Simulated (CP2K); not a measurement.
**Core excitations of cyanooxirane**

Aim: the absorption lines of gas-phase cyanooxirane (C K and O K edges), atom by atom, and how they depend on functional, basis and the core-level correction.

Method: linear-response TDDFT with core-valence separation, all-electron GAPW, in CP2K 2026.2.

### Step 1. The structure

Bond lengths: N1–C2 1.160 Å, C2–C3 1.432 Å, C3–C4 1.507 Å, C3–O5 1.437 Å, C4–O5 1.433 Å, C3–H6 1.082 Å, C4–H7 1.084 Å, C4–H8 1.083 Å. Angles: N1–C2–C3 178.5°, C2–C3–C4 119.7°, C2–C3–O5 114.2°, C2–C3–H6 116.6°, C4–C3–O5 58.2°, C4–C3–H6 118.0°, O5–C3–H6 117.1°, C3–C4–O5 58.5°, C3–C4–H7 119.3°, C3–C4–H8 118.3°, O5–C4–H7 117.5°, O5–C4–H8 117.5°, H7–C4–H8 114.5°, C3–O5–C4 63.3°.

### Step 2. Relaxing the start structure

The start structure is a rough guess, built from the bonding pattern.

Input file run.inp:

```
&GLOBAL
  PROJECT mol
  RUN_TYPE GEO_OPT
  PRINT_LEVEL LOW
  PREFERRED_DIAG_LIBRARY SCALAPACK
&END GLOBAL
&MOTION
  &GEO_OPT
    OPTIMIZER BFGS
    MAX_ITER 60
    MAX_FORCE 6.0E-4
    MAX_DR 6.0E-3
    RMS_DR 3.0E-3
  &END GEO_OPT
&END MOTION
&FORCE_EVAL
  &DFT
    BASIS_SET_FILE_NAME BASIS_MOLOPT_UZH
    POTENTIAL_FILE_NAME POTENTIAL_UZH
    CHARGE 0
    &MGRID
      CUTOFF 320
      REL_CUTOFF 40
    &END MGRID
    &SCF
      EPS_SCF 1.0E-6
      MAX_SCF 60
    &END SCF
    &XC
      &XC_FUNCTIONAL PBE
      &END XC_FUNCTIONAL
    &END XC
  &END DFT
  &SUBSYS
    &CELL
      ABC 12 12 12
      PERIODIC XYZ
    &END CELL
    &TOPOLOGY
      &CENTER_COORDINATES
      &END CENTER_COORDINATES
    &END TOPOLOGY
    &COORD
      N     2.579800   -0.357300   -0.279700
      C     1.501100    0.046000   -0.136700
      C     0.167300    0.546700    0.003200
      C    -0.992100   -0.415100    0.020200
      O    -0.481400    0.163700    1.227000
      H    -0.012300    1.551900   -0.355900
      H    -0.808000   -1.470000   -0.145400
      H    -1.954300   -0.065900   -0.332800
    &END COORD
    &KIND N
      BASIS_SET TZV2P-MOLOPT-PBE-GTH-q5
      POTENTIAL GTH-PBE-q5
    &END KIND
    &KIND C
      BASIS_SET TZV2P-MOLOPT-PBE-GTH-q4
      POTENTIAL GTH-PBE-q4
    &END KIND
    &KIND O
      BASIS_SET TZV2P-MOLOPT-PBE-GTH-q6
      POTENTIAL GTH-PBE-q6
    &END KIND
    &KIND H
      BASIS_SET TZV2P-MOLOPT-PBE-GTH-q1
      POTENTIAL GTH-PBE-q1
    &END KIND
  &END SUBSYS
&END FORCE_EVAL
```

Command:

```
$ OMP_NUM_THREADS=2 cp2k.psmp -i run.inp -o run.out
```

Numbers of over 12 decimals in the logs are rounded to 6 here.

What it wrote:

```text
 [... set-up and first SCF ...]
    16 DIIS/Diag.  0.13E-05    0.9     0.00000089       -44.7336412377 -1.41E-12
  *** SCF run converged in    16 steps ***
  Electronic density on regular grids:        -26.0000000126       -0.0000000126
  Core density on regular grids:               25.9999999985       -0.0000000015
  Total charge density on r-space grids:       -0.0000000141
  Total charge density g-space grids:          -0.0000000141
  Overlap energy of the core charge distribution:               7.58099e-06
[...]
Total charge density on r-space grids:        0.0000000331
  Total charge density g-space grids:           0.0000000331
  Overlap energy of the core charge distribution:               6.78203e-06
  Self energy of the core charge distribution:               -110.603239
  Core Hamiltonian energy:                                     32.829279
  Hartree energy:                                              45.228885
  Exchange-correlation energy:                                -12.190449
  Total energy:                                               -44.735516
 ENERGY| Total FORCE_EVAL ( QS ) energy [hartree]            -44.735516
```

Wall time 2.3 min (2 threads of Arm Neoverse V2, shared host); peak memory 1 GiB; 4 min of CPU time.

The optimisation converged. Bond lengths (Å): N1–C2 1.164, C2–C3 1.446, C3–C4 1.481, C3–O5 1.448, C4–O5 1.443, C–H 1.092.

### Step 3. C K edge, PBEh(45%), aug-cc-pVDZ

One atom of each bonding pattern is excited: C2 (bonded to C and N), C3 (bonded to 2 C, O and H) and C4 (bonded to C, O and 2 H).

Input file run.inp:

```
&GLOBAL
  PROJECT mol
  RUN_TYPE ENERGY
  PRINT_LEVEL LOW
  PREFERRED_DIAG_LIBRARY SCALAPACK
&END GLOBAL
&FORCE_EVAL
  &DFT
    BASIS_SET_FILE_NAME EMSL_BASIS_SETS
    POTENTIAL_FILE_NAME POTENTIAL
    AUTO_BASIS RI_XAS MEDIUM
    CHARGE 0
    &MGRID
      CUTOFF 300
      REL_CUTOFF 50
      NGRIDS 5
    &END MGRID
    &QS
      METHOD GAPW
    &END QS
    &POISSON
      PERIODIC NONE
      PSOLVER WAVELET
    &END POISSON
    &SCF
      SCF_GUESS ATOMIC
      EPS_SCF 1.0E-07
      MAX_SCF 60
    &END SCF
    &XC
      &XC_FUNCTIONAL
        &HYB_GGA_XC_PBEH
          _BETA 0.45
        &END HYB_GGA_XC_PBEH
      &END XC_FUNCTIONAL
      &HF
        FRACTION 0.45
        &MEMORY
          MAX_MEMORY 4800
        &END MEMORY
      &END HF
    &END XC
    &XAS_TDP
      &DONOR_STATES
        DEFINE_EXCITED BY_INDEX
        ATOM_LIST 2 3 4
        STATE_TYPES 1s 1s 1s
        N_SEARCH 5
        LOCALIZE
      &END DONOR_STATES
      TAMM_DANCOFF T
      N_EXCITED 30
      GRID C 150 200
      &KERNEL
        RI_REGION 3
        &XC_FUNCTIONAL
          &HYB_GGA_XC_PBEH
            _BETA 0.45
          &END HYB_GGA_XC_PBEH
        &END XC_FUNCTIONAL
        &EXACT_EXCHANGE
          FRACTION 0.45
        &END EXACT_EXCHANGE
      &END KERNEL
    &END XAS_TDP
    &LOCALIZE
    &END LOCALIZE
  &END DFT
  &SUBSYS
    &CELL
      ABC 13 13 13
      PERIODIC NONE
    &END CELL
    &TOPOLOGY
      &CENTER_COORDINATES
      &END CENTER_COORDINATES
    &END TOPOLOGY
    &COORD
      N     2.596651   -0.355149   -0.282087
      C     1.506499    0.031541   -0.150538
      C     0.156127    0.527430    0.000422
      C    -0.990066   -0.411148    0.000743
      O    -0.521902    0.179526    1.231565
      H     0.004076    1.555653   -0.339066
      H    -0.794507   -1.480554   -0.105646
      H    -1.956877   -0.047298   -0.355392
    &END COORD
    &KIND N
      BASIS_SET aug-cc-pVDZ
      POTENTIAL ALL
    &END KIND
    &KIND C
      BASIS_SET aug-cc-pVDZ
      POTENTIAL ALL
    &END KIND
    &KIND O
      BASIS_SET aug-cc-pVDZ
      POTENTIAL ALL
    &END KIND
    &KIND H
      BASIS_SET aug-cc-pVDZ
      POTENTIAL ALL
    &END KIND
  &END SUBSYS
&END FORCE_EVAL
```

What it wrote:

```text
[banner, memory and clock lines left out]
 [... set-up lines ...]
 [... banner ...]
 TOTAL NUMBERS AND MAXIMUM NUMBERS
  Total number of            - Atomic kinds:                                   4
                             - Atoms:                                          8
                             - Shell sets:                                    55
                             - Shells:                                        60
                             - Primitive Cartesian functions:                106
                             - Cartesian basis functions:                    152
                             - Spherical basis functions:                    142
  Maximum angular momentum of the orbital basis functions:                     2
 SCF PARAMETERS         Density guess:                                    ATOMIC
                        max_scf:                                              60
                        max_scf_history:                                       0
                        max_diis:                                              4
                        eps_scf:                                        1.00E-07
                        eps_scf_history:                                0.00E+00
                        eps_diis:                                       1.00E-01
                        eps_eigval:                                     1.00E-05
                        level_shift [a.u.]:                             0.000000
                        Mixing method:                           DIRECT_P_MIXING
                        No outer SCF
 Extrapolation method: initial_guess
 Number of electrons:                                                         36
 Number of occupied orbitals:                                                 18
 Number of molecular orbitals:                                                18
 Number of orbital functions:                                                142
 Number of independent orbital functions:                                    142
 SCF WAVEFUNCTION OPTIMIZATION
  Step     Update method      Time    Convergence         Total energy    Change
     1 P_Mix/Diag. 0.40E+00    7.4     1.06531222      -246.9614300577 -2.47E+02
     2 P_Mix/Diag. 0.40E+00    2.0     0.69617470      -246.3217305479  6.40E-01
     3 P_Mix/Diag. 0.40E+00    2.0     0.33731660      -246.0441671518  2.78E-01
     4 P_Mix/Diag. 0.40E+00    2.0     0.19783811      -245.9168722221  1.27E-01
     5 P_Mix/Diag. 0.40E+00    2.0     0.10924029      -245.8550133616  6.19E-02
     6 P_Mix/Diag. 0.40E+00    2.0     0.06244551      -245.8232817141  3.17E-02
     7 DIIS/Diag.  0.42E-02    2.0     0.05945019      -245.8062456219  1.70E-02
     8 DIIS/Diag.  0.77E-03    2.0     0.00110246      -245.7836985515  2.25E-02
     9 DIIS/Diag.  0.32E-03    1.9     0.00018259      -245.7836993695 -8.18E-07
    10 DIIS/Diag.  0.42E-03    2.0     0.00026002      -245.7836994054 -3.58E-08
    11 DIIS/Diag.  0.15E-03    1.9     0.00006710      -245.7836994575 -5.21E-08
    12 DIIS/Diag.  0.14E-04    1.9     0.00001336      -245.7836994652 -7.76E-09
    13 DIIS/Diag.  0.35E-05    1.9     0.00000237      -245.7836994654 -1.63E-10
    14 DIIS/Diag.  0.26E-05    1.9     0.00000184      -245.7836994654 -1.05E-11
    15 DIIS/Diag.  0.79E-06    1.9     0.00000040      -245.7836994654 -5.60E-12
    16 DIIS/Diag.  0.12E-05    1.9     0.00000046      -245.7836994654 -4.83E-13
    17 DIIS/Diag.  0.68E-06    1.9     0.00000023      -245.7836994654 -1.99E-13
    18 DIIS/Diag.  0.15E-06    1.9     0.00000008      -245.7836994654 -1.71E-13
  *** SCF run converged in    18 steps ***
  Electronic density on regular grids:        -26.7106416993        9.2893583007
  Core density on regular grids:               36.0000000000       -0.0000000000
  Hard and soft densities (Lebedev):         -165.8585552931     -156.5691967246
  Total Rho_soft + Rho1_hard - Rho1_soft      -36.0000002678
  Total charge density (r-space):              -0.0000002678
  Total Rho_soft + Rho0_soft (g-space):        -0.0000003252
  Overlap energy of the core charge distribution:               2.59871e-05
  Self energy of the core charge distribution:               -212.279359
  Core Hamiltonian energy:                                    -34.816063
  Hartree energy:                                              75.316608
  Exchange-correlation energy:                                 -7.466464
  Hartree-Fock Exchange energy:                               -14.094992
  GAPW| Exc from hard and soft atomic rho1:                   -10.932656
  GAPW| local Eh = 1 center integrals:                        -41.510800
  Total energy:                                              -245.783699
  !===========================================================================!
  !                              XAS TDP                                      !
  !    Starting TDDFPT driven X-rays absorption spectroscopy calculations     !
  !===========================================================================!
  # Create and initialize the XAS_TDP environment
 LOCALIZE| The spread relative to a set of orbitals is computed
 LOCALIZE| Orbitals to be localized: Those with index between          1 and        5
 LOCALIZE| Spread defined by the Berry phase operator
 LOCALIZE| Optimal unitary transformation generated by Jacobi algorithm
  XAS_TDP| Reference calculation: Restricted Closed-Shell Kohn-Sham
  XAS_TDP| Tamm-Dancoff Approximation (TDA): On
  XAS_TDP| Transition Dipole Representation: VELOCITY
  XAS_TDP| EPS_PGF_XAS: 1.0E-05 (= EPS_PGF_ORB)
  XAS_TDP| EPS_FILTER: 1.0E-10
  XAS_TDP| Radial Grid(s) Info: Kind,  na,  nr
                                   C, 150, 200
  XAS_TDP| RI Region's Radius:  3.00 Ang
  XAS_TDP| XC Kernel Functional(s) used for the kernel:
 [... set-up lines ...]
  XAS_TDP| Exact Exchange Kernel: Yes
  EXACT_EXCHANGE| Scale: 0.450
  EXACT_EXCHANGE| Potential : Coulomb
  EXACT_EXCHANGE| EPS_SCREENING: 1.0E-08
  XAS_TDP| Overlap matrix occupation:  1.00
  # Localizing core orbitals for better identification
    Spread Functional     sum_in -w_i ln(|z_in|^2)    sum_in w_i(1-|z_in|^2)
                          sum_in w_i(1-|z_in|^2)/n
    Initial Spread (Berry) :                 0.4208936730        0.4204883854
                                             0.0840976771
    Localization by iterative Jacobi rotation
    Localization  for spin   1 converged in      2 iterations
    Spread Functional     sum_in -w_i ln(|z_in|^2)    sum_in w_i(1-|z_in|^2)
                          sum_in w_i(1-|z_in|^2)/n
    Total Spread (Berry) :                   0.4196226849        0.4192201341
                                             0.0838440268
  # Diagonalize localized MOs wrt the KS matrix in the subspace of each excited
    atom for better donor state identification.
  # Assign the relevant subset of the    5  lowest energy MOs to excited atoms
                    Associated    Associated        Distance to   MO spread (Ang^2)
  Spin  MO index    atom index     atom kind    MO center (Ang)   -w_i ln(|z_ij|^2)
     1         3             3             C          1.075E-04           2.756E-02
     1         4             4             C          1.313E-04           2.755E-02
     1         5             2             C          2.744E-05           2.759E-02
  # Integrating the xc kernel on the atomic grids ...
      Excited atom, natoms in RI_REGION:
                 2                    7
                 3                    8
                 4                    7
  # Computing the RI 3-center Coulomb integrals ...
  # Computing the RI 3-center Exchange integrals for batch    1(/   2) of 2 atoms of kind: C
  # Start of calculations for donor state of type 1s for atom   3 of kind C
    The following localized MO(s) have been associated with the donor state(s)
    based on the overlap with the components of a minimal STO basis:
                                             Spin   MO index     overlap(sum)
                                                1          3          0.99081
    The next best overlap for spin 1 is 0.00000 for MO with index    1
    Mulliken population analysis retricted to the associated MO(s) yields:
                                                  Spin  MO index     charge
                                                     1         3      0.991
    Calculations done:
    First singlet XAS excitation energy (eV):                284.717882
  # Start of calculations for donor state of type 1s for atom   4 of kind C
    The following localized MO(s) have been associated with the donor state(s)
    based on the overlap with the components of a minimal STO basis:
                                             Spin   MO index     overlap(sum)
                                                1          4          0.99211
    The next best overlap for spin 1 is 0.00000 for MO with index    1
    Mulliken population analysis retricted to the associated MO(s) yields:
                                                  Spin  MO index     charge
                                                     1         4      0.992
    Calculations done:
    First singlet XAS excitation energy (eV):                284.435509
  # Computing the RI 3-center Exchange integrals for batch    2(/   2) of 1 atoms of kind: C
  # Start of calculations for donor state of type 1s for atom   2 of kind C
    The following localized MO(s) have been associated with the donor state(s)
    based on the overlap with the components of a minimal STO basis:
                                             Spin   MO index     overlap(sum)
                                                1          5          0.99794
    The next best overlap for spin 1 is 0.00000 for MO with index    1
    Mulliken population analysis retricted to the associated MO(s) yields:
                                                  Spin  MO index     charge
                                                     1         5      0.998
    Calculations done:
    First singlet XAS excitation energy (eV):                282.178329
  !===========================================================================!
  !     End of TDDFPT driven X-rays absorption spectroscopy calculations      !
  !===========================================================================!
 ENERGY| Total FORCE_EVAL ( QS ) energy [hartree]           -245.783699
```

Wall time 52 s (2 threads); peak memory 1.5 GiB; 88 s of CPU time.

142 basis functions. The leading line of an atom is its first one with 35 % of the strongest within 2.5 eV of its lowest line over the strength cut. The first lines with a strength over 0.0015, states within 0.01 eV together:

```csv
atom,energy (eV),states,"strength, one atom"
C2 (bonded to C and N),282.18,1,0.0468
,282.43,1,0.0538
,286.48,1,0.0020
,286.56,1,0.0028
,286.73,1,0.0038
,287.39,1,0.0086
,287.56,1,0.0059
"C3 (bonded to 2 C, O and H)",284.72,1,0.0325
,286.16,1,0.0122
,286.90,1,0.0048
,287.68,1,0.0163
,287.74,1,0.0160
,288.15,1,0.0028
,288.94,1,0.0133
"C4 (bonded to C, O and 2 H)",284.44,1,0.0491
,285.63,1,0.0138
,285.98,1,0.0043
,286.58,1,0.0239
,287.21,1,0.0036
,287.49,1,0.0106
,288.26,1,0.0056
```

On this uncorrected scale the thresholds (GW2X ionisation energy less its shift, from the run below) lie at C2 287.6, C3 289.2 and C4 288.5 eV; lines above them are discretised continuum.

Broadened with Gaussians of full width 0.5 eV, alike atoms added (oscillator strength per eV; rows of zeros left out):

```csv
E (eV),sum,C2,C3,C4
281.50,0.001,0.001,0.000,0.000
281.75,0.012,0.012,0.000,0.000
282.00,0.075,0.075,0.000,0.000
282.25,0.152,0.152,0.000,0.000
282.50,0.124,0.124,0.000,0.000
282.75,0.036,0.036,0.000,0.000
283.00,0.003,0.003,0.000,0.000
283.75,0.001,0.000,0.000,0.001
284.00,0.012,0.000,0.000,0.011
284.25,0.068,0.000,0.006,0.063
284.50,0.124,0.000,0.036,0.088
284.75,0.091,0.000,0.060,0.031
285.00,0.029,0.000,0.025,0.003
285.25,0.009,0.001,0.003,0.005
285.50,0.025,0.002,0.000,0.022
285.75,0.031,0.001,0.003,0.027
286.00,0.033,0.001,0.017,0.015
286.25,0.044,0.005,0.021,0.018
286.50,0.063,0.013,0.008,0.042
286.75,0.053,0.012,0.008,0.033
287.00,0.027,0.007,0.008,0.012
287.25,0.043,0.017,0.008,0.017
287.50,0.084,0.025,0.037,0.023
287.75,0.082,0.012,0.060,0.011
288.00,0.040,0.005,0.029,0.007
288.25,0.031,0.005,0.007,0.019
288.50,0.042,0.005,0.005,0.032
288.75,0.066,0.009,0.021,0.036
289.00,0.085,0.009,0.041,0.035
289.25,0.068,0.005,0.035,0.028
289.50,0.056,0.005,0.035,0.015
289.75,0.065,0.005,0.051,0.009
290.00,0.062,0.008,0.049,0.006
290.25,0.038,0.010,0.024,0.004
290.50,0.025,0.005,0.017,0.003
290.75,0.040,0.004,0.027,0.008
291.00,0.032,0.004,0.016,0.011
291.25,0.022,0.007,0.008,0.008
291.50,0.033,0.011,0.015,0.006
291.75,0.035,0.010,0.015,0.010
292.00,0.040,0.007,0.017,0.015
292.25,0.047,0.007,0.031,0.008
292.50,0.026,0.004,0.020,0.002
292.75,0.013,0.002,0.009,0.002
293.00,0.021,0.005,0.010,0.006
293.25,0.032,0.005,0.014,0.012
293.50,0.037,0.005,0.010,0.022
```

(Continued in part 2 of 3.)

[Banner, clock and machine lines of the logs are left out without a mark of their own.]

[Logs are printed without paths, hosts, clocks, repeated set-up lines and the standing remarks that a program may print on its own settings, such as how far it seeks lower states.]

[Hosts, paths, dates, database ids (printed as entryN), source tags and the programs' standing remarks are cut or masked in the printed files.]
